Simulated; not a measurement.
# CH on Zr(0001), bridge start, 2x2 cell: work function, bands and core levels, part 4 of 6

Aim: how the adsorbate changes the work function, the valence spectrum and the core levels in CH on Zr(0001), bridge start, 2x2 cell.

DFT, PBE, plane-wave PAW, default files, scalar-relativistic.

So far, work function, upper face (eV): step 2 (the clean face) 4.16; step 3 (relaxing the atoms) 3.88; step 4 (bands by layer) 3.88.

## 5. With spin–orbit coupling

This step: DFT, PBE, plane-wave PAW, default files, with spin-orbit coupling.

Spin–orbit coupling splits and shifts levels of heavy atoms, so the bands are solved again with spinors.

File input.yaml:

```yaml
crystal:
  lattice:
    - [6.46, 0.0, 0.0]
    - [3.23, 5.5945241084, 0.0]
    - [0.0, 0.0, 25.305]
  atoms:
    - { symbol: H, position: [0.1683345904, 0.1637959278, 0.6926145411] }
    - { symbol: C, position: [0.1678190269, 0.164538023, 0.6486700347] }
    - { symbol: Zr, position: [0.0007723722, -0.0010089303, 0.6027970774] }
    - { symbol: Zr, position: [0.5003463789, -0.0011125876, 0.6027736145] }
    - { symbol: Zr, position: [0.0005648542, 0.4988059725, 0.6033273948] }
    - { symbol: Zr, position: [0.4999990489, 0.4999916931, 0.5997707523] }
    - { symbol: Zr, position: [0.8340131907, 0.3333486654, 0.504063586] }
    - { symbol: Zr, position: [0.3326604719, 0.3333488767, 0.5040631694] }
    - { symbol: Zr, position: [0.8336500722, 0.8327768598, 0.5026097549] }
    - { symbol: Zr, position: [0.333138378, 0.8337143633, 0.5037366276] }
    - { symbol: Zr, position: [0.0, 0.0, 0.398537838] }
    - { symbol: Zr, position: [0.5, 0.0, 0.398537838] }
    - { symbol: Zr, position: [0.0, 0.5, 0.398537838] }
    - { symbol: Zr, position: [0.5, 0.5, 0.398537838] }
    - { symbol: Zr, position: [0.833333333, 0.333333333, 0.296384114] }
    - { symbol: Zr, position: [0.333333333, 0.333333333, 0.296384114] }
    - { symbol: Zr, position: [0.833333333, 0.833333333, 0.296384114] }
    - { symbol: Zr, position: [0.333333333, 0.833333333, 0.296384114] }
kpoints:
  mp_grid: { grid: [6, 6, 1] }
  band_path:
    path:
      - [0.6666666666667, 0.3333333333333, 0.0]
      - [0.0, 0.0, 0.0]
      - [0.5, 0.0, 0.0]
      - [0.6666666666667, 0.3333333333333, 0.0]
    npoints: 20
scf:
  occupations: { method: fermi_dirac, width: 0.05 }
  n_extra_bands: 50
hamiltonian:
  xc: pbe
  pseudopotentials: { kind: paw_fr }
output:
  forces: true
  write_potential: true
  volumetric_format: []
  fatbands: true
efield:
  axis: 3
  dipole_correction: true
magnetization:
  noncollinear: true
  spin_orbit: true
```

Run with:

```sh
dft run input.yaml --threads 8 --pin off --max-ram 20480MiB --backend cpu --events-out ev --progress --plain --runs-dir out
```

Numbers of over 12 decimals in the logs are rounded to 6 here.

Output:

```text
scf.n_extra_bands = 50 over 197 filled bands (N_el = 197.0): the run solves 247 bands
Engine: dft, aarch64-unknown-linux-gnu
Pseudopotentials: kind: paw_fr
Pseudopotential: H, paw_fr, valence charge 1, recommended cutoff 420 eV (normal), H.paw#standard-fr
Pseudopotential: C, paw_fr, valence charge 4, recommended cutoff 420 eV (normal), C.paw#standard-fr
Pseudopotential: Zr, paw_fr, valence charge 12, recommended cutoff 420 eV (normal), Zr.paw#standard-fr
Functional definition: PBE
  parameter kappa = 0.804
  parameter beta = 0.066725
  exchange = pbe_x(kappa = kappa, mu = beta*pi^2/3)
  correlation = pbe_c(beta = beta)
non-collinear run that drives no moment, with spin-orbit: no starting moment large enough to seed its density (crystal.atoms[].spin), no starting occupations that ask for one, no magnetisation constraint and no magnetic field, so the semilocal B_xc is pinned to zero
Crystal: 18 atoms, lattice volume = 914.539 Å³
Basis set: ecut = 420 eV, 17941 PW (Γ), exchange–correlation on 90×90×360 points (8 copies of the dense FFT grid, shifted against one another)
Bands: 247, of which v1, the nominal top of the filled ones, is band 197 counted from 1 (196 counted from 0)
Symmetry: 1 space group operations + 1 with time reversal
Space group: P1 (ITA 1), of the structure as read, at distance tolerance 9.7e-5 Å
k-points: 20 of 36 (time reversal used)
Projection manifold: j_resolved (fully-relativistic pseudo-atomic orbitals)
Non-local potential: H, projectors of the file, l = 0: 2, l = 1: 2
Non-local potential: C, projectors of the file, l = 0: 2, l = 1: 4, l = 2: 2
Non-local potential: Zr, projectors of the file, l = 0: 3, l = 1: 4, l = 2: 4, l = 3: 4
PAW form: soft (Blöchl's): semilocal exchange-correlation on the pseudo side does not see the compensation charge
PAW one-centre angular grid: H, 110 points (default); XC on 64 Gauss nodes
PAW one-centre angular grid: C, 110 points (default); XC on 64 Gauss nodes
PAW one-centre angular grid: Zr, 590 points (default); XC on 64 Gauss nodes
Initial density: superposition of atomic densities (neutral atoms: chi_scale 0, normalization atom)
Initial wavefunctions: pseudopotential atomic-orbital guess
Functional: x = pbe(κ = 0.804, μ = 0.219515), c = pbe(β = 0.066725)
SCF iter   1: F=—  HF=-67228.464773 eV  |F-HF|=—  |Δ(HF+E_count)|=         —  Δρ=4.32e-2  dr2=1.81e2  dr2_m=0.00e0 (ungated)  ethr=3.10e-3  |M|=0.00e0 ∫|m|=0.00e0 μB  |m|>n=0.0e0 m-floor=0.0e0 τ_xc=0.0e0  β_m=1.00  p=-0.000 e·Å  D=-2.03e-7 V/Å  ΔV_dip=0.00 eV  dr2_dipole=2.49e1  V_vac-E_F(+/−)=7.40/7.40 eV  ⟨swp⟩=8.4  Hψ=27326  notcnv=0  defer=4
[...]
SCF iter   9: F=—  HF=-67215.145737 eV  |F-HF|=—  |Δ(HF+E_count)|=   6.31e-5  Δρ=3.79e-5  dr2=1.11e-4  dr2_m=0.00e0 (ungated)  ethr=6.81e-7  |M|=0.00e0 ∫|m|=0.00e0 μB  |m|>n=0.0e0 m-floor=0.0e0 τ_xc=0.0e0  β_m=0.87  p=0.061 e·Å  D=1.21e-2 V/Å  ΔV_dip=-0.31 eV  dr2_dipole=4.39e-5  V_vac-E_F(+/−)=3.88/4.19 eV  ⟨swp⟩=1.1  Hψ=4872  notcnv=0  defer=69
SCF iter  10: F=—  HF=-67215.145738 eV  |F-HF|=—  |Δ(HF+E_count)|=   1.21e-6  Δρ=1.40e-5  dr2=7.49e-6  dr2_m=0.00e0 (ungated)  ethr=5.63e-8  |M|=0.00e0 ∫|m|=0.00e0 μB  |m|>n=0.0e0 m-floor=0.0e0 τ_xc=0.0e0  β_m=0.82  p=0.061 e·Å  D=1.20e-2 V/Å  ΔV_dip=-0.30 eV  dr2_dipole=2.44e-6  V_vac-E_F(+/−)=3.88/4.18 eV  ⟨swp⟩=2.0  Hψ=5866  notcnv=0  defer=69
SCF iter  11: F=—  HF=-67215.145252 eV  |F-HF|=—  |Δ(HF+E_count)|=   4.86e-4  Δρ=3.78e-6  dr2=4.28e-7  dr2_m=0.00e0 (ungated)  ethr=3.80e-9  |M|=0.00e0 ∫|m|=0.00e0 μB  |m|>n=0.0e0 m-floor=0.0e0 τ_xc=0.0e0  β_m=0.82  p=0.061 e·Å  D=1.20e-2 V/Å  ΔV_dip=-0.30 eV  dr2_dipole=5.78e-8  V_vac-E_F(+/−)=3.88/4.18 eV  ⟨swp⟩=2.0  Hψ=7414  notcnv=0  defer=69
SCF iter  12: F=—  HF=-67215.145253 eV  |F-HF|=—  |Δ(HF+E_count)|=   1.16e-7  Δρ=1.47e-6  dr2=1.13e-7  dr2_m=0.00e0 (ungated)  ethr=5.08e-11  |M|=0.00e0 ∫|m|=0.00e0 μB  |m|>n=0.0e0 m-floor=0.0e0 τ_xc=0.0e0  β_m=0.88  p=0.060 e·Å  D=1.20e-2 V/Å  ΔV_dip=-0.30 eV  dr2_dipole=2.58e-8  V_vac-E_F(+/−)=3.88/4.18 eV  ⟨swp⟩=24.0  Hψ=40947  notcnv=0
SCF iter  13: F=-67215.145253 eV  HF=-67215.145253 eV  |F-HF|=1.01e-8  |Δ(HF+E_count)|=   2.58e-8  Δρ=6.92e-7  dr2=1.48e-8  dr2_m=0.00e0 (ungated)  ethr=5.08e-11  |M|=0.00e0 ∫|m|=0.00e0 μB  |m|>n=0.0e0 m-floor=0.0e0 τ_xc=0.0e0  p=0.060 e·Å  D=1.20e-2 V/Å  ΔV_dip=-0.30 eV  dr2_dipole=1.95e-9  V_vac-E_F(+/−)=3.88/4.18 eV  ⟨swp⟩=8.2  Hψ=28377  notcnv=0
WARN: efield: at this solve's end the planar-averaged density reaches 1.26e-5 e/Å³ inside the ramp window [0.9050, 0.0840] (bound 1e-5 e/Å³); the window's nearer edge stands 5.37 Å from this solve's nearest atom along the axis. Its work functions, free energy, forces, stress, dipole, levels and responses can be off, and this figure does not tell by how much. A short vacuum, a low `basis.ecutwfc` or `basis.ecutrho_ratio` and negative occupations (`scf.occupations.method`) can put density there. See the manual's quickstart, § The vacuum guard
SCF 1 converged in 13 iterations: F = -67215.145253 eV  dr2 = 1.48e-8
[...]
NSCF: frozen V_eff on 61 k-points
WARN: pass on a band path, mesh or list of k-points: the 61 k-points are solved 12 at a time at the most, because the 17.60 GiB of host memory that the pass is priced against does not hold them all with the solver's workspace as planned. The pass can take longer, above all where fewer k-points are solved at a time than the run has threads. As a rule a larger memory budget leaves room for more at once. The budget is what a run with no `--max-ram-frac` typed is planned for, 0.8 of the host's memory or its container's limit. More memory there lifts it, and so does a share over 0.88 that is typed (of such a share the budget is ten elevenths): [rest of the remark cut]
efield: sawtooth ramp at fractional position 0.9445 (kept from the solve that this one continues, or follows in the run), width 0.1000; the density the first Hamiltonian is built on has a dipole p = 0.060 e·Å; the dipole correction subtracts the counter field D = 1.20e-2 V/Å, which shifts the + side's vacuum level by -0.30 eV against the − side's; the planar-averaged density in the ramp window peaks in size at 1.3e-5 e/Å³
```

Wall time 30 min (8 threads of Arm Neoverse V2, shared host); peak memory 17 GiB.

The run was cut off at the time limit after its SCF cycle had converged; no result of it is taken.

## 6. Core levels by total-energy differences

This step: DFT, PBE, plane-wave PAW, default files, scalar-relativistic.

XPS shifts tell sites apart. Each chosen atom gets a core hole in a self-consistent pass of its own.

File input.yaml:

```yaml
crystal:
  lattice:
    - [6.46, 0.0, 0.0]
    - [3.23, 5.5945241084, 0.0]
    - [0.0, 0.0, 25.305]
  atoms:
    - { symbol: H, position: [0.1683345904, 0.1637959278, 0.6926145411] }
    - { symbol: C_h, position: [0.1678190269, 0.164538023, 0.6486700347] }
    - { symbol: Zr, position: [0.0007723722, -0.0010089303, 0.6027970774] }
    - { symbol: Zr_h, position: [0.5003463789, -0.0011125876, 0.6027736145] }
    - { symbol: Zr_h, position: [0.0005648542, 0.4988059725, 0.6033273948] }
    - { symbol: Zr, position: [0.4999990489, 0.4999916931, 0.5997707523] }
    - { symbol: Zr, position: [0.8340131907, 0.3333486654, 0.504063586] }
    - { symbol: Zr, position: [0.3326604719, 0.3333488767, 0.5040631694] }
    - { symbol: Zr, position: [0.8336500722, 0.8327768598, 0.5026097549] }
    - { symbol: Zr, position: [0.333138378, 0.8337143633, 0.5037366276] }
    - { symbol: Zr_h, position: [0.0, 0.0, 0.398537838] }
    - { symbol: Zr, position: [0.5, 0.0, 0.398537838] }
    - { symbol: Zr, position: [0.0, 0.5, 0.398537838] }
    - { symbol: Zr, position: [0.5, 0.5, 0.398537838] }
    - { symbol: Zr, position: [0.833333333, 0.333333333, 0.296384114] }
    - { symbol: Zr, position: [0.333333333, 0.333333333, 0.296384114] }
    - { symbol: Zr, position: [0.833333333, 0.833333333, 0.296384114] }
    - { symbol: Zr, position: [0.333333333, 0.833333333, 0.296384114] }
kpoints:
  mp_grid: { grid: [6, 6, 1] }
scf:
  occupations: { method: fermi_dirac, width: 0.05 }
  n_extra_bands: 14
hamiltonian:
  xc: pbe
  pseudopotentials: { kind: paw }
output:
  forces: true
  write_potential: true
  volumetric_format: []
  core_levels:
    shells: { C_h: "1s", Zr_h: "3d" }
    counted_from: fermi_level
    add_spin: false
efield:
  axis: 3
  dipole_correction: true
```

Output:

```text
[...]
Crystal: 18 atoms, lattice volume = 914.539 Å³
Basis set: ecut = 420 eV, 17941 PW (Γ), exchange–correlation on 90×90×360 points (8 copies of the dense FFT grid, shifted against one another)
Bands: 113, of which v1, the nominal top of the filled ones, is band 99 counted from 1 (98 counted from 0)
Symmetry: 1 space group operations
[...]
k-points: 20 of 36 (time reversal used)
[...]
SCF iter   1: F=—  HF=-67201.574003 eV  |F-HF|=—  |Δ(HF+E_count)|=         —  Δρ=5.45e-3  dr2=5.15e0  ethr=1.77e-3  p=0.060 e·Å  D=1.19e-2 V/Å  ΔV_dip=-0.30 eV  dr2_dipole=2.06e0  V_vac-E_F(+/−)=3.86/4.17 eV  ⟨swp⟩=8.3  Hψ=10661  notcnv=0
[...]
SCF iter   9: F=-67201.492736 eV  HF=-67201.492736 eV  |F-HF|=1.11e-9  |Δ(HF+E_count)|=   1.00e-8  Δρ=6.37e-7  dr2=9.89e-9  ethr=5.08e-11  p=0.060 e·Å  D=1.20e-2 V/Å  ΔV_dip=-0.30 eV  dr2_dipole=1.25e-9  V_vac-E_F(+/−)=3.88/4.18 eV  ⟨swp⟩=10.2  Hψ=15594  notcnv=0
[...]
SCF 1 converged in 9 iterations: F = -67201.492736 eV  dr2 = 9.89e-9
[...]
── core hole 1/4: 1s of C_h 1 ──
── 1s of C_h 1: 280.944 eV over the cell without the hole, in 13 iterations ──
── core hole 2/4: 3d of Zr_h 3 ──
── 3d of Zr_h 3: 177.842 eV over the cell without the hole, in 13 iterations ──
── core hole 3/4: 3d of Zr_h 4 ──
── 3d of Zr_h 4: 177.852 eV over the cell without the hole, in 13 iterations ──
── core hole 4/4: 3d of Zr_h 10 ──
── 3d of Zr_h 10: 177.879 eV over the cell without the hole, in 13 iterations ──
SCF converged after 9 iterations
Free energy (F): -67201.492736 eV
[...]
Internal energy: -67201.290560 eV  (E = F + TS)
E sigma→0 (E₀):  -67201.391648 eV
Entropy (-TS):   -0.202176 eV (-11.232 meV/atom)
Fermi energy:    3.522537 eV
Dipole field:    D = 0.011935 V/Å  (p = 0.060318 e·Å, saw-weighted, corrected)
Work function:   Φ+ = 3.8790 eV   Φ− = 4.1808 eV
[...]
--- Forces (eV/Å), atoms counted from 1 ---
  atom   1  H       -0.00016843     0.00123612     0.02009361
  atom   2  C_h     -0.00033167     0.00173975    -0.00631559
  atom   3  Zr      -0.00802703    -0.00269626    -0.00285127
  atom   4  Zr_h     0.00693220     0.00074413    -0.00155395
  atom   5  Zr_h     0.00220993     0.00678007    -0.00919677
  atom   6  Zr      -0.00054796    -0.00092075     0.00312079
  atom   7  Zr      -0.00438238    -0.00429162    -0.00193777
  atom   8  Zr       0.00399769    -0.00440456    -0.00227989
  atom   9  Zr       0.00014006     0.00133376    -0.00377457
  atom  10  Zr       0.00008132     0.00385552     0.00451808
  atom  11  Zr_h    -0.01628280    -0.00739440    -0.54063625
  atom  12  Zr       0.01635010    -0.00755425    -0.54096340
  atom  13  Zr       0.00005988     0.01496223    -0.52246943
  atom  14  Zr      -0.00007313    -0.00411864    -0.53475220
  atom  15  Zr       0.00027164    -0.00033693     0.53308781
  atom  16  Zr      -0.00023594    -0.00029724     0.53336515
  atom  17  Zr       0.00002379     0.00030291     0.54132510
  atom  18  Zr      -0.00001530     0.00105690     0.53131478
  max |Σ_I F_I| component: 9.42e-5 eV/Å
--- Band table (eV; the first three rows and the last of 20) ---
  k-point 0: bands = [... 95 lower, 3.7200, 3.8142, 3.8670, 4.0559, 4.2697, 4.2728, 4.3285, 4.3869, ... 10 higher]
  k-point 1: bands = [... 95 lower, 3.6688, 3.7223, 3.7803, 3.8964, 4.0230, 4.0301, 4.0862, 4.1704, ... 10 higher]
  k-point 2: bands = [... 95 lower, 3.4613, 3.4646, 3.5153, 3.6011, 3.6370, 3.6587, 3.7580, 3.8017, ... 10 higher]
  k-point 19: bands = [... 95 lower, 3.0654, 3.2043, 3.2283, 3.3715, 3.4074, 3.4889, 3.5585, 3.6458, ... 10 higher]
--- Core levels from the Fermi level (as output.core_levels.counted_from types it; a hole's nearest image at 6.5 Å) ---
  the holes have no spin, as output.core_levels.add_spin types it
  atom         alike  shell      binding/eV   shift/eV difference/eV images/eV   SCF
  C_h 1            1     1s         280.944     +0.000       280.944         –    13
  Zr_h 3           1     3d         177.842     +0.000       177.842         –    13
  Zr_h 4           1     3d         177.852     +0.010       177.852         –    13
  Zr_h 10          1     3d         177.879     +0.037       177.879         –    13
  the dataset of C_h with a 1s hole: scattering error 0.003 eV (0.001 eV in the local channel); free atom: scalar-relativistic, large and small components
  the dataset of Zr_h with a 3d hole: scattering error 0.000 eV; free atom: scalar-relativistic, large and small components
  the two lines of Zr_h's 3d: 3d3/2 +1.430 eV and 3d5/2 -0.953 eV off its levels, 2 : 3 in strength
```

Elapsed: 3.7 min, on 8 threads; peak memory 4.6 GiB; 29 min of CPU time.

Each level is the free energy with the hole less that without it. The electron goes to the Fermi level, so the difference is a binding energy from E_F. The hole's nearest image is 6.5 Å away, and the holes carry no spin, so absolute levels are rough.

```csv
atom,region,shell,level (eV),shift (eV),j lines (eV),doubts
C2,adsorbate,1s,280.94,-,-,-
Zr4,layer 1,3d,177.84,-0.04,179.27 / 176.89,-
Zr5,layer 1,3d,177.85,-0.03,179.28 / 176.90,-
Zr11,layer 3,3d,177.88,+0.00,179.31 / 176.93,-
```

Levels of p, d and f shells are means over their two j lines, weighted by degeneracy; the splitting comes from the atom's own solve. Shifts count from the last listed atom of each element.

The Zr 3d lines of the listed atoms alone (other atoms of the cell aren't counted), as Gaussians 0.5 eV wide, no depth weighting. The intensity by Zr 3d level; read off at these points:

```csv
Zr 3d level (eV),intensity (%)
175.9,0.00151
176.0,0.0121
176.1,0.0808
176.2,0.424
176.3,1.79
176.4,6.08
176.5,16.5
176.6,36.1
176.7,63.1
176.8,88.6
176.9,99.9
177.0,90.4
177.1,65.5
177.2,38.2
177.3,17.8
177.4,6.69
177.5,2.00
177.6,0.487
177.7,0.0933
177.8,0.0147
177.9,0.00183
178.0,1.8e-4
178.1,0
178.2,1.5e-4
178.3,0.00147
178.4,0.0115
178.5,0.0727
178.6,0.370
178.7,1.49
178.8,4.90
178.9,12.8
179.0,26.9
179.1,45.3
179.2,61.3
179.3,66.5
179.4,57.9
179.5,40.4
179.6,22.7
179.7,10.2
179.8,3.68
179.9,1.06
180.0,0.248
180.1,0.0462
180.2,0.00687
```

[end of part 4 of 6]

[Logs are printed without paths, hosts, clocks, repeated set-up lines and the standing remarks that a program may print on its own settings, such as how far it seeks lower states.]

[Hosts, paths, dates, database ids (printed as entryN), source tags and the programs' standing remarks are cut or masked in the printed files.]

[Maps of the electrostatic potential energy from the program leave out the sawtooth potential of an applied field or a dipole correction, so their vacuum need not be flat; work functions include it.]
